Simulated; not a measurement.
**Straining BaTiO3 (Barioperovskite): density functionals against G0W0**

Wanted: gap changes of BaTiO3 (Barioperovskite) under several strains (per length; ions relaxed at each).

Program: an electronic-structure code. Level of theory: a semilocal functional, HSE06 and G0W0, plane waves, PAW. Results are calculated unless marked as measured.

### Step 1. The structure

It takes space group Amm2 (No. 38, orthorhombic). Conventional cell: a = 3.986 Å, b = 5.674 Å, c = 5.690 Å, α = 90.00°, β = 90.00°, γ = 90.00°. Nearest to Ba lie 12 O at 2.75 to 2.94 Å. Ti has 6 O at 1.85 to 2.18 Å nearest. O has 2 Ti at 2.00 Å and 4 Ba at 2.75 to 2.94 Å nearest. Nearest to O lie 2 Ti at 1.85 to 2.18 Å and 4 Ba at 2.79 to 2.88 Å. Farther neighbours and most contacts between anions are not listed.

The cell is from the Crystallography Open Database; the positions were relaxed with LDA. Spin-orbit coupling is left out unless a step names it.

### Step 2. Unstrained: LDA

This step: DFT, LDA, plane waves, PAW; PAW set soft_1.

input.yaml reads:

```yaml
crystal:
  lattice:
    - [3.9855, 0.0, 0.0]
    - [0.0, 2.8369, 2.84515]
    - [0.0, -2.8369, 2.84515]
  atoms:
    - { symbol: Ba, position: [0.0, 0.0089427566, 0.0089427566] }
    - { symbol: Ti, position: [0.5, 0.5222135766, 0.5222135766] }
    - { symbol: O, position: [0.0, 0.4914234599, 0.4914234599] }
    - { symbol: O, position: [0.5, 0.4926565244, 0.9816436825] }
    - { symbol: O, position: [0.5, 0.9816436825, 0.4926565244] }
kpoints:
  mp_grid: { grid: [6, 6, 6] }
  band_path:
    path:
      - [0.0, 0.0, 0.0]
      - [0.0, 0.5, 0.5]
      - [0.5, 0.0, 0.0]
      - [0.5, 0.49855227, -0.49855227]
      - [0.5, 0.50144773, 0.49855227]
    npoints: 1
hamiltonian:
  xc: lda
  pseudopotentials: { kind: paw, paw: { folder: soft_1 }, xc_functional: pbe }
scf:
  occupations: { method: fermi_dirac, width: 0.02 }
  n_extra_bands: 5
output:
  eigenvalues: true
```

Started as:

```bash
> dft run input.yaml --threads 3 --pin off --max-ram 92160MiB --backend cuda --events-out ev --progress --plain --runs-dir out --devices 1 --max-vram 13GiB
```

Numbers of over 12 decimals in the logs are rounded to 6 here.

The program printed:

```text
scf.n_extra_bands = 5 over 20 filled bands (N_el = 40.0): the run solves 25 bands
GPUs: using 1 of 1 available (devices: 1).
Engine: dft, x86_64-unknown-linux-gnu
Pseudopotentials: kind: paw
Pseudopotential: Ba, paw, valence charge 10, recommended cutoff 420 eV (normal), soft_1/Ba.paw
Pseudopotential: Ti, paw, valence charge 12, recommended cutoff 420 eV (normal), soft_1/Ti.paw
Pseudopotential: O, paw, valence charge 6, recommended cutoff 420 eV (normal), soft_1/O.paw
Functional definition: SPW92
  exchange = slater_x
  correlation = pw_c
device memory: the entry about to start is reckoned to put 1.8 GiB on a device that reports 57.4 GiB free (of which the cap on the GPU budget leaves the run 13.0 GiB)
GPU FFT provider: cuFFT
GPU libraries: cuBLAS 13.8.2, cuFFT 12.4.0, cuSOLVER 12.3.4
Crystal: 5 atoms, lattice volume = 64.337 Å³
Basis set: ecut = 420 eV, 1249 PW (Γ)
Bands: 25, of which v1, the nominal top of the filled ones, is band 20 counted from 1 (19 counted from 0)
Symmetry: 4 space group operations
Space group: Amm2 (ITA 38), of the structure as read, at distance tolerance 4.0e-5 Å
k-points: 52 of 216 (time reversal used)
Non-local potential: Ba, projectors of the file, l = 0: 3, l = 1: 2, l = 2: 2, l = 3: 2
Non-local potential: Ti, projectors of the file, l = 0: 3, l = 1: 2, l = 2: 3, l = 3: 1
Non-local potential: O, projectors of the file, l = 0: 2, l = 1: 2, l = 2: 1
PAW form: soft (Blöchl's): semilocal exchange-correlation on the pseudo side does not see the compensation charge
PAW frozen core: Ba, regenerated for the run's functional, and the local potential with it (the file was generated under x = pbe(κ = 0.804, μ = 0.219515), c = pbe(β = 0.066725))
PAW frozen core: Ti, regenerated for the run's functional, and the local potential with it (the file was generated under x = pbe(κ = 0.804, μ = 0.219515), c = pbe(β = 0.066725))
PAW frozen core: O, regenerated for the run's functional, and the local potential with it (the file was generated under x = pbe(κ = 0.804, μ = 0.219515), c = pbe(β = 0.066725))
PAW one-centre angular grid: Ba, 194 points (default); XC on 64 Gauss nodes
PAW one-centre angular grid: Ti, 590 points (default); XC on 64 Gauss nodes
PAW one-centre angular grid: O, 110 points (default); XC on 64 Gauss nodes
Initial density: superposition of atomic densities (chi_scale 0.1, normalization cell, long waves kept (reshape's long-wave potential 0.00 eV rms))
Initial wavefunctions: pseudopotential atomic-orbital guess
GPU buffer pool allocated for 19683 grid points (all kernels)
GPU transforms: local potential and band sums: pruned to the plane-wave sphere, on 27×27×27
Functional: x = slater, c = lda
SCF iter   1: F=—  HF=-9905.094374 eV  |F-HF|=—  |Δ(HF+E_count)|=         —  Δρ=5.59e-2  dr2=1.96e0  ethr=3.10e-3  ⟨swp⟩=8.8  Hψ=6875  notcnv=0
preconditioner: auto → Resta (q_TF=auto, 2.521 Å⁻¹)  ε∞=5.9  [insulator: Δε(μ)=2.399 eV  Ē_g=11.504 eV  σ=0.020 eV  W_gap=1.00  n_scr=18 (ndim 8)  ℏωp=25.4 eV  f_vac=0.000  D(μ)=0.00/eV (n_scr^D=0)  ε∞_Penn≈5.9]
SCF iter   2: F=—  HF=-9904.709435 eV  |F-HF|=—  |Δ(HF+E_count)|=   3.85e-1  Δρ=2.49e-2  dr2=5.76e-1  ethr=3.10e-3  ⟨swp⟩=2.2  Hψ=2360  notcnv=0  defer=52
SCF iter   3: F=—  HF=-9904.597589 eV  |F-HF|=—  |Δ(HF+E_count)|=   1.12e-1  Δρ=7.76e-3  dr2=6.33e-2  ethr=1.44e-3  ⟨swp⟩=2.2  Hψ=2959  notcnv=0  defer=52
SCF iter   4: F=—  HF=-9904.578851 eV  |F-HF|=—  |Δ(HF+E_count)|=   1.87e-2  Δρ=1.68e-3  dr2=1.48e-3  ethr=1.58e-4  ⟨swp⟩=2.1  Hψ=2520  notcnv=0  defer=52
SCF iter   5: F=—  HF=-9904.578809 eV  |F-HF|=—  |Δ(HF+E_count)|=   4.23e-5  Δρ=2.61e-4  dr2=4.63e-5  ethr=3.69e-6  ⟨swp⟩=2.4  Hψ=2079  notcnv=0  defer=52
SCF iter   6: F=—  HF=-9904.579001 eV  |F-HF|=—  |Δ(HF+E_count)|=   1.93e-4  Δρ=4.64e-5  dr2=1.33e-6  ethr=1.16e-7  ⟨swp⟩=2.0  Hψ=1812  notcnv=0  defer=52
SCF iter   7: F=-9904.579001 eV  HF=-9904.579001 eV  |F-HF|=2.12e-8  |Δ(HF+E_count)|=   1.74e-7  Δρ=9.95e-6  dr2=4.51e-8  ethr=2.50e-10  ⟨swp⟩=9.5  Hψ=5250  notcnv=0
SCF 1 converged in 7 iterations: F = -9904.579001 eV  dr2 = 4.51e-8
[...]
device memory: the entry about to start is reckoned to put 0.9 GiB on a device that reports 58.9 GiB free (of which the cap on the GPU budget leaves the run 13.0 GiB)
NSCF: frozen V_eff on 5 k-points
SCF converged after 7 iterations
Free energy (F): -9904.579001 eV
Harris-Foulkes:  -9904.579001 eV  (|F-HF|=2.12e-8)
Internal energy: -9904.579001 eV  (E = F + TS)
E sigma→0 (E₀):  -9904.579001 eV
Fermi energy:    10.940094 eV
--- Per-component energies (eV) ---
  E_band       = -152.362764
  E_kinetic    = 942.712144
  E_local      = -2205.474733  (includes V_loc(G=0)·N_el)
  E_nonlocal   = 320.859900
  E_hartree    = 843.236544
  E_xc         = -526.015294
  E_vxc        = -549.225837  (∫ρ·V_xc dr)
  E_paw        = -6473.441878  (= ΣΔE_a)
  E_vpaw       = -347.715811  (= ΣTr[D̂ρ^β])
  E_aug_tail   = 0.002242  (compensation charges beyond the density's cutoff)
  E_ewald      = -2807.357161
  E_core_change = 0.899235  (= ΣΔE_core)
  E_smearing   = -0.000000  (= −TS)
  E_closure    = 0.000000  (closes the sum)
  Σ components = -9904.579001   (vs F -9904.579001, Δ=0.00e0)
--- Band table (eV; the first three rows and the last of 52) ---
  k-point 0: bands = [... 16 lower, 8.6670, 9.3584, 9.3823, 9.4785, 12.0202, 12.2098, 12.3548, 14.2831, ... 1 higher]
  k-point 1: bands = [... 16 lower, 8.4959, 8.9896, 9.2333, 9.3804, 12.1211, 12.5487, 12.6139, 14.3098, ... 1 higher]
  k-point 2: bands = [... 16 lower, 8.1400, 8.3511, 9.0216, 9.1815, 12.1877, 13.2730, 13.2879, 14.3031, ... 1 higher]
  k-point 51: bands = [... 16 lower, 7.5078, 9.6738, 9.8123, 9.8369, 14.1488, 14.2279, 14.2964, 16.3667, ... 1 higher]
```

It took 6.9 s on 1 × NVIDIA H100 80GB HBM3 (shared by 6 runs) with 3 threads of AMD EPYC 7R13 (Zen 3), shared host; peak memory 0.92 GiB.

This step gave:

```
gap                  : 2.183 eV
valence top at       : A_0
conduction bottom at : Γ
least direct gap     : 2.542 eV
```

The gap is indirect, with the least direct gap 0.36 eV higher.

### Step 3. Unstrained: G0W0

Now the one-shot GW correction: screening in the RPA, then the self-energy of the levels asked for. This step takes PAW set soft_1 files.

This step: G0W0 on LDA, plane waves, PAW; PAW set soft_1.

input.yaml, the sections that differ from step 2:

```yaml
kpoints:
  mp_grid: { grid: [4, 4, 4] }
scf:
  occupations: { method: fixed }
gw:
  n_empty_bands: 242
  ecut_chi: 140
  qp_bands: [v2, c2]
  qp_kpoints: band_edges
  screening: { model: contour_deformation }
# crystal, hamiltonian: as in step 2
# output: removed
```

The program printed:

```text
GPUs: using 1 of 1 available (devices: 1).
[...]
GPU FFT provider: cuFFT
GPU libraries: cuBLAS 13.8.2, cuFFT 12.4.0, cuSOLVER 12.3.4
Crystal: 5 atoms, lattice volume = 64.337 Å³
Basis set: ecut = 420 eV, 1249 PW (Γ)
Bands: 25, of which v1, the nominal top of the filled ones, is band 20 counted from 1 (19 counted from 0)
Symmetry: 4 space group operations
[...]
k-points: 21 of 64 (time reversal used)
[...]
GPU buffer pool allocated for 19683 grid points (all kernels)
[...]
SCF iter   1: F=—  HF=-9905.092015 eV  |F-HF|=—  |Δ(HF+E_count)|=         —  Δρ=5.60e-2  dr2=1.96e0  ethr=3.10e-3  ⟨swp⟩=4.7  Hψ=2026  notcnv=0  defer=41
[...]
SCF iter   9: F=-9904.576373 eV  HF=-9904.576373 eV  |F-HF|=3.06e-10  |Δ(HF+E_count)|=   9.74e-8  Δρ=4.03e-6  dr2=6.58e-9  ethr=2.50e-10  ⟨swp⟩=7.6  Hψ=2006  notcnv=0
SCF 1 converged in 9 iterations: F = -9904.576373 eV  dr2 = 6.58e-9
[...]
NSCF: frozen V_eff on 21 k-points, pencils in batches of 32, up to order 100
[...]
NSCF: frozen V_eff on 21 k-points
G₀W₀ screening: q 1/21
[... further progress lines ...]
[...]
SCF converged after 9 iterations
Free energy (F): -9904.576373 eV
[...]
Internal energy: -9904.576373 eV  (E = F + TS)
E sigma→0 (E₀):  -9904.576373 eV
Fermi energy:    9.836317 eV
[...]
--- Band table (eV; the first three rows and the last of 21) ---
  k-point 0: bands = [... 16 lower, 8.6671, 9.3582, 9.3815, 9.4786, 12.0195, 12.2093, 12.3549, 14.2819, ... 1 higher]
  k-point 1: bands = [... 16 lower, 8.3127, 8.6446, 9.1217, 9.2784, 12.1560, 12.9182, 12.9394, 14.3075, ... 1 higher]
  k-point 2: bands = [... 16 lower, 7.9689, 8.1203, 8.9278, 9.0900, 12.2181, 13.6154, 13.6577, 14.2879, ... 1 higher]
  k-point 20: bands = [... 16 lower, 7.5073, 9.6751, 9.8112, 9.8363, 14.1485, 14.2283, 14.2955, 16.3671, ... 1 higher]
--- G₀W₀: contour deformation, 7 samples at zero and on the imaginary axis and 1 off it, 64 q-points, 242 empty bands' worth ---
  eigenvalues of the whole cell's RPA ε∞ on this k-mesh (on a slab, of 1 + 4πα/V) = 5.4093, 5.8639, 5.9587; static W/v taken at q = 0 is 0.174195
  gw.qp_kpoints: band_edges: 14 of 21 stored k-points solved, in 1 pass; an edge of the gap read off the rows below is read off those points alone
    valence top: of the k-points left out ik 19 came nearest to being solved in a further pass, in band 20 (counted from 1, as in the quasiparticle table): it holds the edge there only if its correction is more favourable than any solved in that band by at least 0.476 eV; those differ by 0.067 eV
    conduction bottom: of the k-points left out ik 3 came nearest to being solved in a further pass, in band 22 (counted from 1, as in the quasiparticle table): it holds the edge there only if its correction is more favourable than any solved in that band by at least 0.888 eV; those differ by 0.094 eV
    ik  band        ε_KS         Σx   Σc(E_QP)       V_xc       Z   E_QP_lin       E_QP  E_QP is
     0    19      9.3815   -25.4202     4.0834   -21.1249  0.7265     9.1688     9.1696  root
     0    20      9.4786   -25.9661     4.2696   -21.4651  0.7279     9.2462     9.2472  root
     0    21     12.0195   -12.7736    -6.3179   -20.5749  0.7423    13.5442    13.5029  root
     0    22     12.2093   -13.4235    -6.0176   -20.8691  0.7391    13.6759    13.6374  root
     1    19      9.1217   -25.1630     3.9405   -21.0055  0.7279     8.9039     8.9047  root
     1    20      9.2784   -25.7339     4.3089   -21.1791  0.7262     9.0314     9.0325  root
     1    21     12.1560   -13.1559    -6.2922   -20.9247  0.7387    13.6747    13.6326  root
     1    22     12.9182   -14.0648    -6.4957   -22.0354  0.7213    14.4441    14.3930  root
[...]
20    19      9.8112   -25.7449     4.6143   -20.8759  0.7210     9.5553     9.5565  root
    20    20      9.8363   -25.7634     4.6147   -20.8954  0.7210     9.5818     9.5830  root
    20    21     14.1485   -14.6219    -7.6752   -23.7820  0.6832    15.7142    15.6335  root
    20    22     14.2283   -14.7427    -7.6071   -23.8676  0.6863    15.8294    15.7461  root
```

It took 20 s on 1 × NVIDIA H100 80GB HBM3 (shared by 6 runs) with 3 threads; peak memory 1.3 GiB; 33 s of CPU time.

Numbers from this step:

```yaml
bands_summed: 262
rpa_eps_infinity_on_this_mesh_eigenvalues: 5.409, 5.864, 5.959
plane_waves_in_the_screening_matrix: 251
q_points_in_the_mesh: 64
g0w0_gap_on_the_mesh: 3.920 eV
k_of_the_valence_top: -0.5, -0.5, -0.5
k_of_the_conduction_bottom: 0, 0, 0
starting_gap_on_the_mesh: 2.183 eV
z_at_the_valence_top: 0.7210
z_at_the_conduction_bottom: 0.7423
least_direct_g0w0_gap_on_the_computed_points: 4.256 eV
```

The gap on the mesh goes from 2.18 eV to 3.92 eV, a correction of +1.74 eV. Between the two edge states, bare exchange in place of the xc potential would open the gap by 12.67 eV, and correlation takes back 10.93 eV.

### Step 4. Unstrained: HSE06

The screened hybrid is the usual rung above semilocal functionals: a quarter of exact exchange, cut off beyond a few ångström.

This step: DFT, HSE06, plane waves, PAW; PAW set soft_1.

input.yaml: that of step 3 with these lines changed.

```diff
@@ -13,12 +13,17 @@
   mp_grid: { grid: [4, 4, 4] }
+  band_path:
+    path:
+      - [0.0, 0.0, 0.0]
+      - [0.0, 0.5, 0.5]
+      - [0.5, 0.0, 0.0]
+      - [0.5, 0.49855227, -0.49855227]
+      - [0.5, 0.50144773, 0.49855227]
+    npoints: 1
 hamiltonian:
-  xc: lda
-  pseudopotentials: { kind: paw, paw: { folder: soft_1 }, xc_functional: pbe }
+  xc: hse06
+  pseudopotentials: { kind: paw, paw: { folder: soft_1 } }
 scf:
   occupations: { method: fixed }
-gw:
-  n_empty_bands: 242
-  ecut_chi: 140
-  qp_bands: [v2, c2]
-  qp_kpoints: band_edges
-  screening: { model: contour_deformation }
+  n_extra_bands: 5
+output:
+  eigenvalues: true
```

The program printed:

```text
[...]
GPUs: using 1 of 1 available (devices: 1).
[...]
davidson cushion auto → on  (no smearing: the cushion is to keep the highest requested band from converging to the state above it; pin scf.eigensolver.cushion to override)
[...]
GPU FFT provider: cuFFT
GPU libraries: cuBLAS 13.8.2, cuFFT 12.4.0, cuSOLVER 12.3.4
Crystal: 5 atoms, lattice volume = 64.337 Å³
Basis set: ecut = 420 eV, 1249 PW (Γ)
Bands: 25, of which v1, the nominal top of the filled ones, is band 20 counted from 1 (19 counted from 0)
Symmetry: 4 space group operations
[...]
k-points: 21 of 64 (time reversal used)
[...]
GPU buffer pool allocated for 19683 grid points (all kernels)
[...]
SCF iter   1: F=—  HF=-10159.890443 eV  |F-HF|=—  |Δ(HF+E_count)|=         —  Δρ=4.70e-2  dr2=1.52e0  ethr=1.00e-1  ⟨swp⟩=4.9  Hψ=1574  notcnv=0
[...]
SCF iter   6: F=-10159.764746 eV  HF=-10159.764778 eV  |F-HF|=3.16e-5  |Δ(HF+E_count)|=   1.09e-3  Δρ=3.70e-4  dr2=6.60e-5  ethr=2.73e-6  ⟨swp⟩=4.4  Hψ=1563  notcnv=0  defer=2
SCF 1 stopped early in 6 iterations: F = -10159.764746 eV  dr2 = 6.60e-5
[...]
GPU FFT provider: cuFFT
GPU libraries: cuBLAS 13.8.2, cuFFT 12.4.0, cuSOLVER 12.3.4
[...]
GPU buffer pool allocated for 19683 grid points (all kernels)
[...]
Exchange kernel: α = 0.2500, screened, ω = 0.2079 Å⁻¹, Wigner–Seitz truncation, v(0) = 1034.9686 eV·Å³, q-mesh 4×4×4, nearest image of the exchange supercell L = 15.94 Å, pair-density grid 20×20×20, without the augmentation charges, whose exchange is taken in its separable form by FFT convolution over the k-point mesh (sized by the pseudopotential files, 27×27×27 at the most), smooth part of the exact exchange by density-matrix convolution in up to 2.70 GiB of GPU memory as planned if the GPU has room (build and FFT work areas not counted)
Frozen-core exchange: fock
SCF iter   1: F=—  HF=-10163.835878 eV  |F-HF|=—  |Δ(HF+E_count)|=         —  Δρ=2.86e-2  dr2=7.99e-1  ethr=1.65e-6  ⟨swp⟩=8.9  Hψ=3068  notcnv=0
[...]
SCF iter   9: F=-10163.662230 eV  HF=-10163.662235 eV  |F-HF|=4.17e-6  |Δ(HF+E_count)|=   5.40e-5  Δρ=7.59e-5  dr2=5.06e-6  ethr=3.54e-7  ⟨swp⟩=3.0  Hψ=1330  notcnv=0
SCF 2 stopped early in 9 iterations: F = -10163.662230 eV  dr2 = 5.06e-6
hybrid outer 1: dexx = +2.871e-2 eV, tail = 8.44e-5 eV
GPU FFT provider: cuFFT
GPU libraries: cuBLAS 13.8.2, cuFFT 12.4.0, cuSOLVER 12.3.4
GPU buffer pool allocated for 19683 grid points (all kernels)
[...]
Frozen-core exchange: fock
SCF iter   1: F=—  HF=-10163.661566 eV  |F-HF|=—  |Δ(HF+E_count)|=         —  Δρ=9.14e-5  dr2=5.49e-6  ethr=1.05e-6  ⟨swp⟩=3.0  Hψ=1237  notcnv=0
[...]
SCF iter   4: F=-10163.661569 eV  HF=-10163.661569 eV  |F-HF|=1.99e-9  |Δ(HF+E_count)|=   1.11e-7  Δρ=2.99e-6  dr2=6.90e-9  ethr=4.83e-10  ⟨swp⟩=3.3  Hψ=1509  notcnv=0
SCF 3 converged in 4 iterations: F = -10163.661569 eV  dr2 = 6.90e-9
hybrid outer 2: dexx = +2.244e-6 eV, tail = 4.95e-8 eV, Δε = 1.94e-3 eV (about 4.97e-5 eV left of the loop's levels)
the search or the solves at the SCF's close seem to have found levels that the self-consistency loop had missed (the run counts 1). By its estimate they hold under 1e-12 electrons; where the run keeps them, the occupations were computed again with them
[...]
hybrid SCF converged: 2 outer / 13 inner (+6 warm-up), last move |dexx| = 2.24e-6 eV, tail = 4.95e-8 eV
Stability not checked: this state was not tested for a lower state beside it, because the functional holds exact exchange (a hybrid, or Hartree-Fock), whose exchange loop this test does not read (fock_operator; see scf.lower_state_search)
Free energy (F): -10163.661568 eV
Frozen-core exchange: fock
[...]
Internal energy: -10163.661568 eV  (E = F + TS)
E sigma→0 (E₀):  -10163.661568 eV
Fermi energy:    9.195569 eV
[...]
--- Band table (eV; the first three rows and the last of 21) ---
  k-point 0: bands = [... 16 lower, 7.9498, 8.7364, 8.7488, 8.8095, 12.9168, 13.0869, 13.2345, 15.0522, ... 1 higher]
  k-point 1: bands = [... 16 lower, 7.6165, 7.9398, 8.4803, 8.5992, 13.0524, 13.8623, 13.8634, 15.0827, ... 1 higher]
  k-point 2: bands = [... 16 lower, 7.2694, 7.3988, 8.2473, 8.3798, 13.1263, 14.6416, 14.6662, 15.0624, ... 1 higher]
  k-point 20: bands = [... 16 lower, 6.7439, 9.0210, 9.1686, 9.1956, 15.2564, 15.3220, 15.4240, 17.3731, ... 1 higher]
```

Run time: 31 s. Hardware: 1 × NVIDIA H100 80GB HBM3 (shared by 6 runs) with 3 threads; peak memory 1.2 GiB; 32 s of CPU time.

This step gave:

| Quantity | Value |
| --- | --- |
| gap | 3.721 eV |
| valence top at | k = (-0.500, -0.500, -0.500) |
| conduction bottom at | Γ |
| least direct gap | 4.107 eV |
| exact-exchange fraction | 0.25 |

The gap stands +1.54 eV against LDA.

(Part 1 of 3 ends here.)

[Paths, hosts, dates, memory and timing lines, banners, echoed tables and standing remarks are left out of the program output.]

[Logs are printed without paths, hosts, clocks, repeated set-up lines and the standing remarks that a program may print on its own settings, such as how far it seeks lower states.]

[Runs of the session that timed out or met a known fault of the program may be left out.]

[Cells called generated may have been cut or substituted from an entry of the Crystallography Open Database or the Materials Project.]

[Hosts, paths, dates, database ids (printed as entryN), source tags and the programs' standing remarks are cut or masked in the printed files.]
